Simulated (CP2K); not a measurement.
**Core excitations of trichloroethylene**

Where do the core excitations of trichloroethylene lie (Cl L₂,₃ and C K edges), and which settings decide that?

Program: CP2K 2026.2. Level of theory: linear-response TDDFT with core-valence separation, all-electron GAPW. Results are calculated unless marked as measured.

Most raw output is cut from this account.

### Step 1. Starting point

Bond lengths: Cl1–C2 1.715 Å, C2–C3 1.335 Å, C3–Cl4 1.726 Å, C3–Cl5 1.731 Å, C2–H6 1.083 Å. Angles: Cl1–C2–C3 125.9°, Cl1–C2–H6 111.1°, C3–C2–H6 123.1°, C2–C3–Cl4 123.4°, C2–C3–Cl5 119.5°, Cl4–C3–Cl5 117.1°.

### Step 2. Geometry

The start structure is a rough guess, built from the bonding pattern.

run.inp reads:

```
&GLOBAL
  PROJECT mol
  RUN_TYPE GEO_OPT
  PRINT_LEVEL LOW
  PREFERRED_DIAG_LIBRARY SCALAPACK
&END GLOBAL
&MOTION
  &GEO_OPT
    OPTIMIZER BFGS
    MAX_ITER 60
    MAX_FORCE 6.0E-4
    MAX_DR 6.0E-3
    RMS_DR 3.0E-3
  &END GEO_OPT
&END MOTION
&FORCE_EVAL
  &DFT
    BASIS_SET_FILE_NAME BASIS_MOLOPT_UZH
    POTENTIAL_FILE_NAME POTENTIAL_UZH
    CHARGE 0
    &MGRID
      CUTOFF 320
      REL_CUTOFF 40
    &END MGRID
    &SCF
      EPS_SCF 1.0E-6
      MAX_SCF 60
    &END SCF
    &XC
      &XC_FUNCTIONAL PBE
      &END XC_FUNCTIONAL
    &END XC
  &END DFT
  &SUBSYS
    &CELL
      ABC 11 11 11
      PERIODIC XYZ
    &END CELL
    &TOPOLOGY
      &CENTER_COORDINATES
      &END CENTER_COORDINATES
    &END TOPOLOGY
    &COORD
      Cl    1.938900    0.946800   -0.013000
      C     0.673200   -0.209900   -0.023900
      C    -0.634000    0.060300    0.017600
      Cl   -1.271400    1.662400    0.090700
      Cl   -1.773400   -1.242200   -0.001600
      H     1.066800   -1.217300   -0.069700
    &END COORD
    &KIND Cl
      BASIS_SET TZV2P-MOLOPT-PBE-GTH-q7
      POTENTIAL GTH-PBE-q7
    &END KIND
    &KIND C
      BASIS_SET TZV2P-MOLOPT-PBE-GTH-q4
      POTENTIAL GTH-PBE-q4
    &END KIND
    &KIND H
      BASIS_SET TZV2P-MOLOPT-PBE-GTH-q1
      POTENTIAL GTH-PBE-q1
    &END KIND
  &END SUBSYS
&END FORCE_EVAL
```

Started as:

```
OMP_NUM_THREADS=2 cp2k.psmp -i run.inp -o run.out
```

Wall time 60 s (2 threads of Arm Neoverse V1, shared host); peak memory 0.73 GiB.

The optimisation converged. Bond lengths (Å): Cl1–C2 1.717, C2–C3 1.345, C3–Cl4 1.718, C3–Cl5 1.731, C–H 1.087.

### Step 3. Cl L₂,₃ edge, PBEh(45%), aug-pc-1

One atom of each bonding pattern is excited: Cl1 (bonded to C) and Cl4 (bonded to C). In this conformer some atoms with the same bonds differ in their surroundings; their lines aren't computed.

run.inp reads:

```
&GLOBAL
  PROJECT mol
  RUN_TYPE ENERGY
  PRINT_LEVEL LOW
  PREFERRED_DIAG_LIBRARY SCALAPACK
&END GLOBAL
&FORCE_EVAL
  &DFT
    BASIS_SET_FILE_NAME EMSL_BASIS_SETS
    POTENTIAL_FILE_NAME POTENTIAL
    AUTO_BASIS RI_XAS MEDIUM
    CHARGE 0
    &MGRID
      CUTOFF 300
      REL_CUTOFF 50
      NGRIDS 5
    &END MGRID
    &QS
      METHOD GAPW
    &END QS
    &POISSON
      PERIODIC NONE
      PSOLVER WAVELET
    &END POISSON
    &SCF
      SCF_GUESS ATOMIC
      EPS_SCF 1.0E-07
      MAX_SCF 60
    &END SCF
    &RELATIVISTIC
      METHOD ZORA
      ZORA_TYPE MP
      TRANSFORMATION ATOM
    &END RELATIVISTIC
    &XC
      &XC_FUNCTIONAL
        &HYB_GGA_XC_PBEH
          _BETA 0.45
        &END HYB_GGA_XC_PBEH
      &END XC_FUNCTIONAL
      &HF
        FRACTION 0.45
        &MEMORY
          MAX_MEMORY 3600
        &END MEMORY
      &END HF
    &END XC
    &XAS_TDP
      &DONOR_STATES
        DEFINE_EXCITED BY_INDEX
        ATOM_LIST 1 4
        STATE_TYPES 2p 2p
        N_SEARCH 17
        LOCALIZE
      &END DONOR_STATES
      TAMM_DANCOFF T
      N_EXCITED 16
      EXCITATIONS RCS_SINGLET
      EXCITATIONS RCS_TRIPLET
      SOC
      GRID Cl 150 200
      &KERNEL
        RI_REGION 3
        &XC_FUNCTIONAL
          &HYB_GGA_XC_PBEH
            _BETA 0.45
          &END HYB_GGA_XC_PBEH
        &END XC_FUNCTIONAL
        &EXACT_EXCHANGE
          FRACTION 0.45
        &END EXACT_EXCHANGE
      &END KERNEL
    &END XAS_TDP
    &LOCALIZE
    &END LOCALIZE
  &END DFT
  &SUBSYS
    &CELL
      ABC 12 12 12
      PERIODIC NONE
    &END CELL
    &TOPOLOGY
      &CENTER_COORDINATES
      &END CENTER_COORDINATES
    &END TOPOLOGY
    &COORD
      Cl    1.926640    0.979242   -0.011135
      C     0.694946   -0.217222   -0.023546
      C    -0.620083    0.060769    0.016527
      Cl   -1.269826    1.649506    0.089413
      Cl   -1.776499   -1.226511   -0.001818
      H     1.044822   -1.245783   -0.069441
    &END COORD
    &KIND Cl
      BASIS_SET aug-pc-1
      POTENTIAL ALL
    &END KIND
    &KIND C
      BASIS_SET aug-pc-1
      POTENTIAL ALL
    &END KIND
    &KIND H
      BASIS_SET aug-pc-1
      POTENTIAL ALL
    &END KIND
  &END SUBSYS
&END FORCE_EVAL
```

It took 59 s on 2 threads; peak memory 1.4 GiB.

136 basis functions. The leading line of an atom is its first one with 35 % of the strongest within 2.5 eV of its lowest line over the strength cut. The first lines with a strength over 0.0003, states within 0.01 eV together:

```csv
atom,energy (eV),states,"strength, one atom"
Cl1 (bonded to C),199.39,2,0.0075
,200.64,1,0.0003
,200.91,2,0.0051
,202.03,2,0.0005
,202.14,1,0.0004
,202.22,1,0.0016
,202.95,1,0.0004
Cl4 (bonded to C),199.22,2,0.0071
,200.73,2,0.0041
,200.82,3,0.0010
,202.27,4,0.0007
,202.34,1,0.0003
,202.40,2,0.0005
,202.58,1,0.0019
```

Broadened with Gaussians of full width 0.5 eV, alike atoms added (oscillator strength per eV; rows of zeros left out):

```csv
E (eV),sum,Cl1,Cl4
198.75,0.001,0.000,0.001
199.00,0.010,0.003,0.008
199.25,0.025,0.011,0.013
199.50,0.018,0.012,0.006
199.75,0.004,0.003,0.001
200.25,0.001,0.000,0.001
200.50,0.008,0.003,0.005
200.75,0.019,0.009,0.011
201.00,0.015,0.009,0.006
201.25,0.004,0.003,0.001
201.75,0.001,0.001,0.000
202.00,0.006,0.004,0.002
202.25,0.010,0.005,0.005
202.50,0.009,0.002,0.006
202.75,0.005,0.002,0.003
203.00,0.003,0.002,0.001
203.25,0.003,0.002,0.001
203.50,0.005,0.003,0.002
203.75,0.008,0.004,0.003
204.00,0.008,0.003,0.005
204.25,0.006,0.003,0.004
204.50,0.006,0.004,0.002
204.75,0.007,0.004,0.002
205.00,0.008,0.004,0.004
205.25,0.008,0.004,0.004
205.50,0.008,0.004,0.004
205.75,0.008,0.003,0.006
206.00,0.005,0.002,0.003
206.25,0.003,0.002,0.001
206.50,0.006,0.003,0.002
206.75,0.009,0.004,0.005
```

### Step 4. GW2X correction, Cl L₂,₃ edge

Changed: GW2X switched on. The orbitals of the earlier run with this functional and basis are copied in, so most of the SCF is skipped.

Edit run.inp of step 3 so:

```diff
@@ -25,3 +25,3 @@
     &SCF
-      SCF_GUESS ATOMIC
+      SCF_GUESS RESTART
       EPS_SCF 1.0E-07
@@ -72,2 +72,4 @@
       &END KERNEL
+      &GW2X
+      &END GW2X
     &END XAS_TDP
```

Run time: 29 s. Hardware: 2 threads; peak memory 1.4 GiB; 48 s of CPU time.

The closing ENERGY line (-1460.820 Ha) differs from the SCF total energy (-1463.020 Ha); it is printed after the GW2X step and isn't used here.

The lowest line over the strength cut lies at 202.85 eV, against 199.22 eV (PBEh(45%), aug-pc-1).

Core ionisation energies at this level: Cl1 207.59/207.73/209.16 and Cl4 207.72/207.88/209.30 eV; the 2p½ level lies 1.51 eV above the 2p3/2 pair.

### Step 5. C K edge, PBEh(45%), aug-pc-1

One atom of each bonding pattern is excited: C2 (bonded to C, Cl and H) and C3 (bonded to C and 2 Cl).

Edit run.inp of step 4 so:

```diff
@@ -25,3 +25,3 @@
     &SCF
-      SCF_GUESS RESTART
+      SCF_GUESS ATOMIC
       EPS_SCF 1.0E-07
@@ -29,7 +29,2 @@
     &END SCF
-    &RELATIVISTIC
-      METHOD ZORA
-      ZORA_TYPE MP
-      TRANSFORMATION ATOM
-    &END RELATIVISTIC
     &XC
@@ -50,4 +45,4 @@
         DEFINE_EXCITED BY_INDEX
-        ATOM_LIST 1 4
-        STATE_TYPES 2p 2p
+        ATOM_LIST 2 3
+        STATE_TYPES 1s 1s
         N_SEARCH 17
@@ -56,7 +51,4 @@
       TAMM_DANCOFF T
-      N_EXCITED 16
-      EXCITATIONS RCS_SINGLET
-      EXCITATIONS RCS_TRIPLET
-      SOC
-      GRID Cl 150 200
+      N_EXCITED 30
+      GRID C 150 200
       &KERNEL
@@ -72,4 +64,2 @@
       &END KERNEL
-      &GW2X
-      &END GW2X
     &END XAS_TDP
```

It took 57 s on 2 threads; peak memory 1.4 GiB.

136 basis functions. The leading line of an atom is its first one with 35 % of the strongest within 2.5 eV of its lowest line over the strength cut. The first lines with a strength over 0.0015, states within 0.01 eV together:

```csv
atom,energy (eV),states,"strength, one atom"
"C2 (bonded to C, Cl and H)",282.08,1,0.0548
,283.78,1,0.0457
,285.74,1,0.0157
,287.65,1,0.0046
,287.66,1,0.0055
,288.96,1,0.0026
,289.31,1,0.0109
C3 (bonded to C and 2 Cl),283.34,1,0.0586
,284.87,1,0.0569
,285.06,1,0.0379
,288.45,1,0.0063
,288.93,1,0.0030
,290.45,2,0.0046
,290.93,1,0.0032
```

On this uncorrected scale the thresholds (GW2X ionisation energy less its shift, from the run below) lie at C2 288.2 and C3 289.5 eV; lines above them are discretised continuum.

Broadened with Gaussians of full width 0.5 eV, alike atoms added (oscillator strength per eV; rows of zeros left out):

```csv
E (eV),sum,C2,C3
281.50,0.003,0.003,0.000
281.75,0.031,0.031,0.000
282.00,0.095,0.095,0.000
282.25,0.074,0.074,0.000
282.50,0.015,0.015,0.000
282.75,0.003,0.001,0.002
283.00,0.031,0.000,0.031
283.25,0.104,0.004,0.100
283.50,0.118,0.036,0.082
283.75,0.102,0.084,0.017
284.00,0.051,0.051,0.001
284.25,0.009,0.008,0.002
284.50,0.027,0.000,0.027
284.75,0.117,0.000,0.117
285.00,0.155,0.000,0.155
285.25,0.071,0.002,0.068
285.50,0.025,0.016,0.010
285.75,0.030,0.030,0.000
286.00,0.015,0.015,0.000
286.25,0.002,0.002,0.000
286.75,0.001,0.001,0.000
287.00,0.002,0.002,0.000
287.25,0.004,0.004,0.000
287.50,0.015,0.015,0.000
287.75,0.019,0.018,0.001
288.00,0.008,0.006,0.002
288.25,0.009,0.002,0.008
288.50,0.015,0.003,0.012
288.75,0.015,0.007,0.008
289.00,0.021,0.015,0.006
289.25,0.026,0.023,0.003
289.50,0.018,0.015,0.002
289.75,0.010,0.008,0.002
290.00,0.010,0.008,0.002
290.25,0.012,0.005,0.007
290.50,0.016,0.006,0.010
290.75,0.018,0.010,0.008
291.00,0.024,0.015,0.009
291.25,0.024,0.014,0.010
291.50,0.021,0.009,0.012
291.75,0.024,0.010,0.014
292.00,0.031,0.011,0.020
292.25,0.036,0.020,0.016
292.50,0.046,0.038,0.009
292.75,0.036,0.032,0.003
```

### Step 6. GW2X correction, C K edge

Changed: GW2X switched on. The orbitals of the earlier run with this functional and basis are copied in, so most of the SCF is skipped.

Edit run.inp of step 5 so:

```diff
@@ -25,3 +25,3 @@
     &SCF
-      SCF_GUESS ATOMIC
+      SCF_GUESS RESTART
       EPS_SCF 1.0E-07
@@ -64,2 +64,4 @@
       &END KERNEL
+      &GW2X
+      &END GW2X
     &END XAS_TDP
```

Run time: 26 s. Hardware: 2 threads; peak memory 1.4 GiB; 42 s of CPU time.

The closing ENERGY line (-1454.707 Ha) differs from the SCF total energy (-1456.909 Ha); it is printed after the GW2X step and isn't used here.

Against PBEh(45%) in aug-pc-1, the leading lines move by +4.93 eV (C2, to 287.01) and +4.48 eV (C3, to 287.82).

```csv
atom,GW2X shift (eV),core ionisation energy (eV),leading line (eV),term value (eV)
C2,4.93,293.12,287.01,6.11
C3,4.48,294.02,287.82,6.20
```

### Step 7. Another functional, Cl L₂,₃ edge

Changed: functional from PBEh(45%) to PBEh(60%).

Edit run.inp of step 3 so:

```diff
@@ -37,3 +37,3 @@
         &HYB_GGA_XC_PBEH
-          _BETA 0.45
+          _BETA 0.60
         &END HYB_GGA_XC_PBEH
@@ -41,3 +41,3 @@
       &HF
-        FRACTION 0.45
+        FRACTION 0.6
         &MEMORY
@@ -65,3 +65,3 @@
           &HYB_GGA_XC_PBEH
-            _BETA 0.45
+            _BETA 0.60
           &END HYB_GGA_XC_PBEH
@@ -69,3 +69,3 @@
         &EXACT_EXCHANGE
-          FRACTION 0.45
+          FRACTION 0.6
         &END EXACT_EXCHANGE
```

Elapsed: 61 s, on 2 threads; peak memory 1.4 GiB; 1.7 min of CPU time.

The lowest line over the strength cut lies at 202.24 eV, against 199.22 eV (PBEh(45%), aug-pc-1).

### Step 8. Another functional, C K edge

Changed: functional from PBEh(45%) to PBE.

Edit run.inp of step 5 so:

```diff
@@ -31,12 +31,5 @@
       &XC_FUNCTIONAL
-        &HYB_GGA_XC_PBEH
-          _BETA 0.45
-        &END HYB_GGA_XC_PBEH
+        &PBE
+        &END PBE
       &END XC_FUNCTIONAL
-      &HF
-        FRACTION 0.45
-        &MEMORY
-          MAX_MEMORY 3600
-        &END MEMORY
-      &END HF
     &END XC
@@ -56,9 +49,5 @@
         &XC_FUNCTIONAL
-          &HYB_GGA_XC_PBEH
-            _BETA 0.45
-          &END HYB_GGA_XC_PBEH
+          &PBE
+          &END PBE
         &END XC_FUNCTIONAL
-        &EXACT_EXCHANGE
-          FRACTION 0.45
-        &END EXACT_EXCHANGE
       &END KERNEL
```

It took 42 s on 2 threads; peak memory 1 GiB.

Against PBEh(45%) in aug-pc-1, the leading lines move by -12.44 eV (C2, to 269.64) and -12.38 eV (C3, to 270.96); the strength of C2's goes from 0.0548 to 0.0305. The next line of C2 over the strength cut lies 0.31 eV higher, against 1.70.

### Step 9. GW2X on another functional, Cl L₂,₃ edge

Changed: functional from PBEh(45%) to PBEh(60%) and GW2X switched on. The orbitals of the earlier run with this functional and basis are copied in, so most of the SCF is skipped.

Edit run.inp of step 3 so:

```diff
@@ -25,3 +25,3 @@
     &SCF
-      SCF_GUESS ATOMIC
+      SCF_GUESS RESTART
       EPS_SCF 1.0E-07
@@ -37,3 +37,3 @@
         &HYB_GGA_XC_PBEH
-          _BETA 0.45
+          _BETA 0.60
         &END HYB_GGA_XC_PBEH
@@ -41,3 +41,3 @@
       &HF
-        FRACTION 0.45
+        FRACTION 0.6
         &MEMORY
@@ -65,3 +65,3 @@
           &HYB_GGA_XC_PBEH
-            _BETA 0.45
+            _BETA 0.60
           &END HYB_GGA_XC_PBEH
@@ -69,5 +69,7 @@
         &EXACT_EXCHANGE
-          FRACTION 0.45
+          FRACTION 0.6
         &END EXACT_EXCHANGE
       &END KERNEL
+      &GW2X
+      &END GW2X
     &END XAS_TDP
```

Run time: 29 s. Hardware: 2 threads; peak memory 1.4 GiB; 47 s of CPU time.

The closing ENERGY line (-1460.825 Ha) differs from the SCF total energy (-1463.084 Ha); it is printed after the GW2X step and isn't used here.

The lowest line over the strength cut lies at 201.50 eV, against 199.22 eV (PBEh(45%), aug-pc-1).

Core ionisation energies at this level: Cl1 207.61/207.74/209.22 and Cl4 207.75/207.89/209.36 eV; the 2p½ level lies 1.54 eV above the 2p3/2 pair.

### Step 10. Another basis, C K edge

Changed: basis from aug-pc-1 to pc-1.

Edit run.inp of step 5 so:

```diff
@@ -86,3 +86,3 @@
     &KIND Cl
-      BASIS_SET aug-pc-1
+      BASIS_SET pc-1
       POTENTIAL ALL
@@ -90,3 +90,3 @@
     &KIND C
-      BASIS_SET aug-pc-1
+      BASIS_SET pc-1
       POTENTIAL ALL
@@ -94,3 +94,3 @@
     &KIND H
-      BASIS_SET aug-pc-1
+      BASIS_SET pc-1
       POTENTIAL ALL
```

The job ended after 49 s (2 threads; peak memory 1.1 GiB).

Against PBEh(45%) in aug-pc-1, the leading lines move by -0.10 eV (C2, to 281.98) and -0.13 eV (C3, to 283.21). The next line of C2 over the strength cut lies 1.79 eV higher, against 1.70.

```csv
atom,energy (eV),states,"strength, one atom"
"C2 (bonded to C, Cl and H)",281.98,1,0.0556
,283.77,1,0.0475
,285.94,1,0.0162
,286.29,1,0.0036
C3 (bonded to C and 2 Cl),283.21,1,0.0598
,284.81,1,0.0574
,285.00,1,0.0419
,288.69,1,0.0092
```

### Step 11. Another basis, Cl L₂,₃ edge

Changed: basis from aug-pc-1 to pc-1.

Edit run.inp of step 3 so:

```diff
@@ -94,3 +94,3 @@
     &KIND Cl
-      BASIS_SET aug-pc-1
+      BASIS_SET pc-1
       POTENTIAL ALL
@@ -98,3 +98,3 @@
     &KIND C
-      BASIS_SET aug-pc-1
+      BASIS_SET pc-1
       POTENTIAL ALL
@@ -102,3 +102,3 @@
     &KIND H
-      BASIS_SET aug-pc-1
+      BASIS_SET pc-1
       POTENTIAL ALL
```

Wall time 47 s (2 threads); peak memory 1.1 GiB; 69 s of CPU time.

The lowest line over the strength cut lies at 199.28 eV, against 199.22 eV (PBEh(45%), aug-pc-1).

```csv
atom,energy (eV),states,"strength, one atom"
Cl1 (bonded to C),199.43,2,0.0078
,200.62,1,0.0003
,200.94,2,0.0055
,203.55,4,0.0007
Cl4 (bonded to C),199.28,2,0.0076
,200.77,1,0.0017
,200.79,1,0.0018
,200.82,3,0.0021
```

### Step 12. The Cl L₂,₃ edge level by level

```csv
level,exact exchange (%),Cl1 (eV),Cl4 (eV)
PBEh(45%),45,199.4,199.2
PBEh(60%),60,202.4,202.2
PBEh(45%) + GW2X,45,203.1,202.9
PBEh(60%) + GW2X,60,201.8,201.5
```

First maxima of the broadened partial spectra.

### Step 13. The C K edge level by level

```csv
level,exact exchange (%),C2 (eV),C3 (eV)
PBE,0,269.64,270.96
PBEh(45%),45,282.08,283.34
PBEh(45%) + GW2X,45,287.01,287.82
```

Leading lines.

### Step 14. Outcome

```
C 1s ionisation energy, PBEh(45%) + GW2X      : C2 293.12 and C3 294.02 eV
Cl L₂,₃ edge, leading lines, PBEh(45%) + GW2X : Cl1 203.06 eV and Cl4 202.85 eV
C K edge, leading lines, PBEh(45%) + GW2X     : C2 287.01 eV and C3 287.82 eV
```

In words: At PBEh(45%) + GW2X the leading lines run from Cl4 (bonded to C) to Cl1 (bonded to C) over 0.21 eV. At the C K edge the leading line of C2 moves from 269.6 eV (PBE) to 282.1 eV (PBEh(45%)); with GW2X it lies at 287.0 eV (PBEh(45%)). At PBEh(45%) + GW2X the leading lines run from C2 (bonded to C, Cl and H) to C3 (bonded to C and 2 Cl) over 0.81 eV. Lines are vertical, at one geometry, with no vibrational structure. GW2X ionisation energies and lines can be off by 1 to 2 eV either way, and a good line position may hide errors that cancel. Atoms with the same bonds but other surroundings in this conformer are left out. Rydberg lines, and the discretised continuum above threshold, depend on the basis and the box.

[Logs are printed without paths, hosts, clocks, repeated set-up lines and the standing remarks that a program may print on its own settings, such as how far it seeks lower states.]

[Hosts, paths, dates, database ids (printed as entryN), source tags and the programs' standing remarks are cut or masked in the printed files.]
